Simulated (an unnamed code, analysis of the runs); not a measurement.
# From contact to tunnelling in a linear Ge chain, part 2 of 4

Aim: how does the conductance of a linear Ge chain fall as one bond is opened?

unnamed code; DFT PBE, plane waves, PAW; relaxation of a chain's period (the session's first sound run).

So far, conductance of the lead as this run defines it (G₀): step 3 (bands of the perfect wire) 3.00.

## Step 4: The open system, stretch of the bond -0.2 Å

This step: DFT PBE, plane waves, PAW; transmission of a junction in a chain (unnamed code).

System of this step: linear Ge chain. The cell holds 13 atoms: 13 Ge. Its edges and angles: a = 7.500 Å, b = 7.500 Å, c = 30.426 Å, α = 90.0°, β = 90.0°, γ = 90.0°. Vacuum lies along a and b. The structure's axis is c.

The cell is now read as a scatterer between two semi-infinite leads, named by two sites one period apart. The scattering states in its self-consistent potential are matched to the leads' states at each energy. One point across is taken, as for a wire in vacuum.

File input.yaml:

```yaml
crystal:
  lattice:
    - [7.5, 0.0, 0.0]
    - [0.0, 7.5, 0.0]
    - [0.0, 0.0, 30.4259060491]
  atoms:
    - { symbol: Ge, position: [0.5, 0.5, 0.0] }
    - { symbol: Ge, position: [0.5, 0.5, 0.077428719] }
    - { symbol: Ge, position: [0.5, 0.5, 0.154857438] }
    - { symbol: Ge, position: [0.5, 0.5, 0.232286157] }
    - { symbol: Ge, position: [0.5, 0.5, 0.309714876] }
    - { symbol: Ge, position: [0.5, 0.5, 0.387143595] }
    - { symbol: Ge, position: [0.5, 0.5, 0.457998968] }
    - { symbol: Ge, position: [0.5, 0.5, 0.535427687] }
    - { symbol: Ge, position: [0.5, 0.5, 0.612856405] }
    - { symbol: Ge, position: [0.5, 0.5, 0.690285124] }
    - { symbol: Ge, position: [0.5, 0.5, 0.767713843] }
    - { symbol: Ge, position: [0.5, 0.5, 0.845142562] }
    - { symbol: Ge, position: [0.5, 0.5, 0.922571281] }
kpoints:
  mp_grid: { grid: [1, 1, 4] }
scf:
  occupations: { method: fermi_dirac, width: 0.05 }
hamiltonian:
  xc: pbe
output:
  transmission:
    e_range: [-2, 2]
    de: 0.035
    kmesh: [1, 1]
    reduced_basis: true
    leads: [[12, 0]]
  dos: { projected: true, e_range: [-4, 3] }
  write_potential: true
  write_density: true
  volumetric_format: npy
```

Launch:

```bash
dft run input.yaml --threads 4 --pin off --max-ram 8192MiB --backend cpu --events-out ev --progress --plain --runs-dir out
```

Numbers of over 12 decimals in the logs are rounded to 6 here.

The program printed:

```text
[...]
Crystal: 13 atoms, lattice volume = 1711.457 Å³
Basis set: ecut = 420 eV, 33493 PW (Γ)
Bands: 110, of which v1, the nominal top of the filled ones, is band 91 counted from 1 (90 counted from 0)
Symmetry: 16 space group operations
[...]
k-points: 3 of 4
[...]
SCF iter   1: F=—  HF=-55814.453402 eV  |F-HF|=—  |Δ(HF+E_count)|=         —  Δρ=2.35e-3  dr2=1.37e-1  ethr=1.77e-3  ⟨swp⟩=5.7  Hψ=1087  notcnv=0  defer=9
[...]
SCF iter   8: F=-55814.451332 eV  HF=-55814.451332 eV  |F-HF|=1.81e-8  |Δ(HF+E_count)|=   8.21e-8  Δρ=1.24e-6  dr2=2.73e-8  ethr=5.49e-11  ⟨swp⟩=10.3  Hψ=1051  notcnv=0
SCF 1 converged in 8 iterations: F = -55814.451332 eV  dr2 = 2.73e-8
[...]
transmission: 38 of 228 steps passed
transmission: 76 of 228 steps passed
[...]
transmission: 228 of 228 steps passed
WARN: The output density's exchange-correlation potential varies sharply where the density is thin. Do not read a vacuum level from v_tot or v_xc, or from such a field of the output density. On a cell that repeats whose density bears no net charge and no dipole along the vacuum's axis use v_es (v_loc + v_h of the components); under efield.dipole_correction with no amplitude use v_es + v_field, which holds any externa [...]
SCF converged after 8 iterations
Free energy (F): -55814.451332 eV
[...]
Internal energy: -55814.357711 eV  (E = F + TS)
E sigma→0 (E₀):  -55814.404521 eV
Entropy (-TS):   -0.093621 eV (-7.202 meV/atom)
Fermi energy:    -2.614565 eV
[...]
--- Band table (eV) ---
  k-point 0: bands = [... 87 lower, -3.0776, -3.0263, -3.0263, -2.2575, -2.2575, -2.1935, -2.1935, -2.1307, ... 15 higher]
  k-point 1: bands = [... 87 lower, -3.2087, -2.8741, -2.8741, -2.7117, -2.4620, -2.4620, -1.9712, -1.9712, ... 15 higher]
  k-point 2: bands = [... 87 lower, -3.3184, -3.2751, -2.6976, -2.6976, -2.6581, -2.6581, -1.7396, -1.7396, ... 15 higher]
--- Transmission ---
  basis      : 497 plane waves across, 38 finite elements along
  points     : 1, standing for a mesh of 1 x 1
[...]
crystal 0  : Ge1, at the sites [12, 0], period 2.3558 Å, over 30.63 Å; its Hamiltonian steps by up to 20.9 meV
[...]
filled         : 14.4 meV under the level at which it is neutral
    channels       : 3.000000e0 a spin
[...]
junction   : crystal 0 to crystal 0, -1.88 to 26.19 Å
    transmission   : 2.927709e0 a spin
    error estimate : 6.331215e-4 a spin from the reduction of the transverse basis, at the most 2.186396e-3 at -0.915000 eV
    conductance    : 4.0317e14 S/m² at 300 K (4.0316e14 on every other energy)
    error estimate : 0.0 % from the energy spacing and 0.0 % from band edges of the leads and from resonances (wavevectors taken as independent; lower de), 0.0 % from the reduction of the transverse basis, 0.1 % from the steps of its leads' Hamiltonians or their offsets (lay more layers), 0.0 % from the distance to neutral
    resistance     : 6.0433e-5 Ω µm² beyond half of each lead's own
```

Elapsed: 23 s, on 4 threads of Intel Xeon Platinum 8488C (Sapphire Rapids), shared host; peak memory 3 GiB; 83 s of CPU time.

This step gave:

```yaml
energy_at_zero_smearing: -55814.4045 eV
transmission_at_the_energy_nearest_the_fermi_level_one_spin: 2.928
step_of_the_lead_s_hamiltonian: 20.9 meV
conductance_of_the_junction: 2.927 G₀
```

Transmission, one spin against energy, zero at the Fermi level:

energy (eV), transmission, one spin and a bar from the least value:
```
   -2.000       0.97 
   -1.895       0.97 
   -1.790       0.97 
   -1.685       0.97 
   -1.615       0.97 
   -1.510       0.97 
   -1.405       0.97 
   -1.300       0.97 
   -1.195       0.97 
   -1.090       1.02 #
   -0.985       2.26 ####################
   -0.915       2.55 ########################
   -0.810       2.71 ###########################
   -0.705       2.76 ###########################
   -0.600       2.79 ############################
   -0.495       2.84 #############################
   -0.390       2.88 #############################
   -0.285       2.91 ##############################
   -0.215       2.92 ##############################
   -0.110       2.93 ##############################
   -0.075       2.93 ##############################
   -0.005       2.93 ##############################
    0.100       2.92 ##############################
    0.205       2.91 ##############################
    0.310       2.90 ##############################
    0.415       2.89 #############################
    0.485       2.88 #############################
    0.590       2.88 #############################
    0.695       2.87 #############################
    0.800       2.87 #############################
    0.905       2.87 #############################
    1.010       2.87 #############################
    1.115       2.86 #############################
    1.185       2.86 #############################
    1.290       2.86 #############################
    1.395       2.85 #############################
    1.500       2.85 #############################
    1.605       2.85 #############################
    1.710       2.85 #############################
    1.815       2.85 #############################
    1.885       2.86 #############################
```

Open channels of the lead, one spin against energy, zero at the Fermi level:

```tsv
energy (eV)	open channels of the lead, one spin
-2.000	1
-1.790	1
-1.615	1
-1.405	1
-1.195	1
-0.985	3
-0.810	3
-0.600	3
-0.390	3
-0.215	3
-0.005	3
0.205	3
0.415	3
0.590	3
0.800	3
1.010	3
1.185	3
1.395	3
1.605	3
1.815	3
```

Projected DOS an atom over height of the atomic layer and energy from the Fermi level. Layers: Ge Ge Ge Ge Ge Ge Ge Ge Ge Ge Ge Ge Ge (hydrogen named only where alone); broadened by a Gaussian of 0.15 eV, since few k-points sample the long cell.

Values in states/eV, 22 rows by 13 columns, each cell a mean:
```
0.45 0.70 0.64 0.51 0.75 0.48 0.48 0.75 0.51 0.64 0.70 0.45 0.81
0.45 0.81 0.61 0.64 0.74 0.55 0.55 0.74 0.64 0.61 0.81 0.45 0.91
0.73 0.57 0.75 0.55 0.77 0.53 0.53 0.77 0.55 0.75 0.57 0.73 0.58
0.94 0.50 0.92 0.53 0.87 0.57 0.57 0.87 0.53 0.92 0.50 0.94 0.49
0.71 0.67 0.76 0.61 0.81 0.56 0.56 0.81 0.61 0.76 0.67 0.71 0.69
0.71 0.98 0.85 0.81 1.02 0.70 0.70 1.02 0.81 0.85 0.98 0.71 1.06
0.94 0.99 0.73 0.99 0.97 0.71 0.71 0.97 0.99 0.73 0.99 0.94 0.78
1.08 0.98 0.89 1.20 1.05 0.75 0.75 1.05 1.20 0.89 0.98 1.08 0.97
1.29 1.19 1.54 1.55 1.10 0.95 0.95 1.10 1.55 1.54 1.19 1.29 1.52
1.89 2.06 2.02 1.60 1.34 1.59 1.59 1.34 1.60 2.02 2.06 1.89 1.82
1.41 1.37 1.29 1.26 1.62 2.36 2.36 1.62 1.26 1.29 1.37 1.41 1.43
0.33 0.34 0.37 0.44 0.61 0.85 0.85 0.61 0.44 0.37 0.34 0.33 0.34
0.14 0.14 0.15 0.15 0.16 0.16 0.16 0.16 0.15 0.15 0.14 0.14 0.14
0.10 0.10 0.10 0.10 0.11 0.10 0.10 0.11 0.10 0.10 0.10 0.10 0.10
0.14 0.13 0.13 0.13 0.13 0.12 0.12 0.13 0.13 0.13 0.13 0.14 0.14
0.16 0.16 0.16 0.16 0.16 0.15 0.15 0.16 0.16 0.16 0.16 0.16 0.16
0.17 0.17 0.17 0.17 0.17 0.16 0.16 0.17 0.17 0.17 0.17 0.17 0.17
0.11 0.11 0.11 0.11 0.11 0.10 0.10 0.11 0.11 0.11 0.11 0.11 0.11
0.08 0.08 0.08 0.08 0.08 0.07 0.07 0.08 0.08 0.08 0.08 0.08 0.08
0.17 0.17 0.17 0.16 0.17 0.15 0.15 0.17 0.16 0.17 0.17 0.17 0.17
0.19 0.18 0.18 0.18 0.18 0.17 0.17 0.18 0.18 0.18 0.18 0.19 0.19
0.18 0.18 0.18 0.17 0.17 0.16 0.16 0.17 0.17 0.18 0.18 0.18 0.18
```
Columns: height of the atomic layer (Å) from 4.7e-9 to 28.1; rows upwards: energy from the Fermi level (eV) from -3.98 to 1.47.

By hand: the program gives 4.0317 × 10^14 S/m² over the cell's cross-section of 56.25 Å² = 5.625 × 10^-19 m², so one cell conducts 2.268 × 10^-4 S. Divided by G0 = 2e²/h = 7.748 × 10^-5 S this is 2.93 G0, a resistance of 4.41 kΩ.

The conductance is 2.93 G₀, with 3 channels a spin open in the lead. The lead's Hamiltonian steps by 20.9 meV, which the program lets pass, though it counts in the error estimate.

## Step 5: The open system, stretch of the bond 0.3 Å

The bond is now opened by 0.3 Å, the other bonds kept.

The cell differs from the one that the last finished run ended in (c 30.426 → 30.926 Å).

input.yaml, the sections that differ from step 4:

```yaml
crystal:
  lattice:
    - [7.5, 0.0, 0.0]
    - [0.0, 7.5, 0.0]
    - [0.0, 0.0, 30.9259060491]
  atoms:
    - { symbol: Ge, position: [0.5, 0.5, 0.0] }
    - { symbol: Ge, position: [0.5, 0.5, 0.076176877] }
    - { symbol: Ge, position: [0.5, 0.5, 0.152353753] }
    - { symbol: Ge, position: [0.5, 0.5, 0.22853063] }
    - { symbol: Ge, position: [0.5, 0.5, 0.304707506] }
    - { symbol: Ge, position: [0.5, 0.5, 0.380884383] }
    - { symbol: Ge, position: [0.5, 0.5, 0.466761864] }
    - { symbol: Ge, position: [0.5, 0.5, 0.542938741] }
    - { symbol: Ge, position: [0.5, 0.5, 0.619115617] }
    - { symbol: Ge, position: [0.5, 0.5, 0.695292494] }
    - { symbol: Ge, position: [0.5, 0.5, 0.77146937] }
    - { symbol: Ge, position: [0.5, 0.5, 0.847646247] }
    - { symbol: Ge, position: [0.5, 0.5, 0.923823123] }
# kpoints, scf, hamiltonian, output: as in step 4
```

The program printed:

```text
[...]
Crystal: 13 atoms, lattice volume = 1739.582 Å³
Basis set: ecut = 420 eV, 34079 PW (Γ)
Bands: 110, of which v1, the nominal top of the filled ones, is band 91 counted from 1 (90 counted from 0)
Symmetry: 16 space group operations
[...]
k-points: 3 of 4
[...]
SCF iter   1: F=—  HF=-55814.576161 eV  |F-HF|=—  |Δ(HF+E_count)|=         —  Δρ=2.36e-3  dr2=3.56e-1  ethr=1.77e-3  ⟨swp⟩=6.0  Hψ=1058  notcnv=0  defer=13
[...]
SCF iter   8: F=-55814.560661 eV  HF=-55814.560661 eV  |F-HF|=4.59e-9  |Δ(HF+E_count)|=   4.57e-8  Δρ=1.70e-6  dr2=5.44e-8  ethr=5.49e-11  ⟨swp⟩=11.0  Hψ=1121  notcnv=0
SCF 1 converged in 8 iterations: F = -55814.560661 eV  dr2 = 5.44e-8
[...]
transmission: 39 of 234 steps passed
transmission: 78 of 234 steps passed
[...]
transmission: 234 of 234 steps passed
[...]
SCF converged after 8 iterations
Free energy (F): -55814.560661 eV
[...]
Internal energy: -55814.478594 eV  (E = F + TS)
E sigma→0 (E₀):  -55814.519627 eV
Entropy (-TS):   -0.082067 eV (-6.313 meV/atom)
Fermi energy:    -2.621751 eV
[...]
--- Band table (eV) ---
  k-point 0: bands = [... 87 lower, -3.0696, -2.9914, -2.9914, -2.3923, -2.2872, -2.2872, -2.1889, -2.1889, ... 15 higher]
  k-point 1: bands = [... 87 lower, -3.1813, -2.9188, -2.8589, -2.8589, -2.4660, -2.4660, -1.9942, -1.9942, ... 15 higher]
  k-point 2: bands = [... 87 lower, -3.2745, -3.2745, -2.7022, -2.7022, -2.6412, -2.6412, -1.7935, -1.7935, ... 15 higher]
--- Transmission ---
  basis      : 497 plane waves across, 39 finite elements along
  points     : 1, standing for a mesh of 1 x 1
[...]
filled         : 15.1 meV under the level at which it is neutral
    channels       : 3.000000e0 a spin
[...]
junction   : crystal 0 to crystal 0, -1.88 to 26.69 Å
    transmission   : 2.818503e0 a spin
[...]
conductance    : 3.8794e14 S/m² at 300 K (3.8792e14 on every other energy)
[...]
resistance     : 1.5779e-4 Ω µm² beyond half of each lead's own
```

Wall time 24 s (4 threads); peak memory 3 GiB.

Numbers from this step:

- energy at zero smearing: -55814.5196 eV
- transmission at the energy nearest the Fermi level, one spin: 2.819
- step of the lead's Hamiltonian: 33.3 meV
- conductance of the junction: 2.816 G₀

The transmission, one spin by energy, zero at the Fermi level:

energy (eV), transmission, one spin and a bar from the least value:
```
   -2.000       0.92 
   -1.895       0.92 
   -1.790       0.92 
   -1.685       0.92 
   -1.615       0.92 
   -1.510       0.92 
   -1.405       0.93 
   -1.300       0.93 
   -1.195       0.93 
   -1.090       1.03 ##
   -0.985       1.74 #############
   -0.915       2.05 ##################
   -0.810       2.34 ######################
   -0.705       2.44 ########################
   -0.600       2.50 #########################
   -0.495       2.58 ##########################
   -0.390       2.67 ############################
   -0.285       2.75 #############################
   -0.215       2.79 ##############################
   -0.110       2.82 ##############################
   -0.040       2.82 ##############################
   -0.005       2.82 ##############################
    0.100       2.80 ##############################
    0.205       2.78 #############################
    0.310       2.75 #############################
    0.415       2.73 ############################
    0.485       2.71 ############################
    0.590       2.70 ############################
    0.695       2.69 ############################
    0.800       2.69 ############################
    0.905       2.69 ############################
    1.010       2.68 ############################
    1.115       2.67 ############################
    1.185       2.67 ############################
    1.290       2.66 ###########################
    1.395       2.66 ###########################
    1.500       2.65 ###########################
    1.605       2.65 ###########################
    1.710       2.66 ###########################
    1.815       2.67 ############################
    1.885       2.68 ############################
```

Projected DOS an atom over height of the atomic layer and energy from the Fermi level. Layers: Ge Ge Ge Ge Ge Ge Ge Ge Ge Ge Ge Ge Ge (hydrogen named only where alone); broadened by a Gaussian of 0.15 eV, since few k-points sample the long cell.

Ten even steps from '0' (0.09 states/eV) to '9' (2.26 states/eV), each cell a mean:
```
1221331221313
1221331221313
3231331323222
4141441414141
2232332322222
2332442332424
3423553243343
4435665344444
5457667545545
7899669987787
6764334676666
1110000111111
0000000000000
0000000000000
0000000000000
0000000000000
0000000000000
0000000000000
0000000000000
0000000000000
0000000000000
0000000000000
```
Columns: height of the atomic layer (Å) from 2.36 to 30.9 (not evenly spaced); rows upwards: energy from the Fermi level (eV) from -3.98 to 1.47.

The conductance is 2.82 G₀, with 3 channels a spin open in the lead. The conductance is 0.96 times that of the last run that gave one. The lead's Hamiltonian steps by 33.3 meV, which the program calls too much for a lead.

## Step 6: Landauer integrals

This step: Landauer integrals over the computed T(E), interpolated linearly between its energies (analysis of the runs above).

Conductance and thermopower are moments of T(E) over the thermal window; sliding the window along E stands for a gate that leaves T(E) rigid.

Numbers from this step:

| Item | Value |
| --- | --- |
| conductance at 300 K, interpolated from T(E) | 2.816 G₀ |
| thermopower at 300 K | 0.2073 μV/K |
| Lorenz number over L0 | 0.9975 |

T(E) held rigid; rough near sharp steps of T(E). Table of conductance at 300 K by shift of the leads' level:

shift of the leads' level (eV), conductance at 300 K (G₀) and a bar from the least value:
```
     -1.6       0.92 
     -1.4       0.93 
     -1.2       0.93 
     -1.0       1.68 ############
     -0.8       2.33 ######################
     -0.6       2.50 #########################
     -0.4       2.66 ############################
     -0.2       2.79 ##############################
      0.0       2.82 ##############################
      0.2       2.78 #############################
      0.4       2.73 #############################
      0.6       2.70 ############################
      0.8       2.69 ############################
      1.0       2.68 ############################
      1.2       2.67 ############################
      1.4       2.66 ###########################
      1.6       2.65 ###########################
```

T(E) held rigid; rough near sharp steps of T(E). Table of thermopower at 300 K by shift of the leads' level:

```tsv
shift of the leads' level (eV)	thermopower at 300 K (μV/K)
-1.6	-0.0926
-1.4	-0.0791
-1.2	-3.45
-1.0	-20.0
-0.8	-5.16
-0.6	-1.95
-0.4	-2.36
-0.2	-0.961
0.0	0.207
0.2	0.675
0.4	0.542
0.6	0.234
0.8	0.113
1.0	0.159
1.2	0.190
1.4	0.0953
1.6	-0.0910
```

The two levels move by half the bias each and T(E) is held rigid. The current from the zero-bias T(E) by bias:

```tsv
bias (V)	current from the zero-bias T(E) (μA)
0.000	0
0.100	21.8
0.200	43.6
0.300	65.3
0.400	87.0
0.500	108
0.600	130
0.700	151
0.800	172
0.900	193
1.000	213
1.100	234
1.200	254
1.300	274
1.400	294
1.500	314
1.600	333
1.700	353
1.800	371
1.900	390
2.000	407
```

By hand, Mott's formula: S = −(π²k²T/3e) d ln T/dE, and π²k²T/3e = 7.33 μV/K × eV at 300 K. The computed T is 2.82 at -0.075 eV and 2.81 at +0.065 eV, so d ln T/dE ≈ -0.0275 per eV and S ≈ 0.201 μV/K, against 0.207 from the integrals.

The thermopower is 0.207 μV/K. The Lorenz ratio is 1.00, where the Wiedemann-Franz law gives 1. Moving the level by up to 0.1 eV either way gives -0.29 to 0.53 μV/K.

[end of part 2 of 4]

[Logs are printed without paths, hosts, clocks, repeated set-up lines and the standing remarks that a program may print on its own settings, such as how far it seeks lower states.]

[Hosts, paths, dates, database ids (printed as entryN), source tags and the programs' standing remarks are cut or masked in the printed files.]
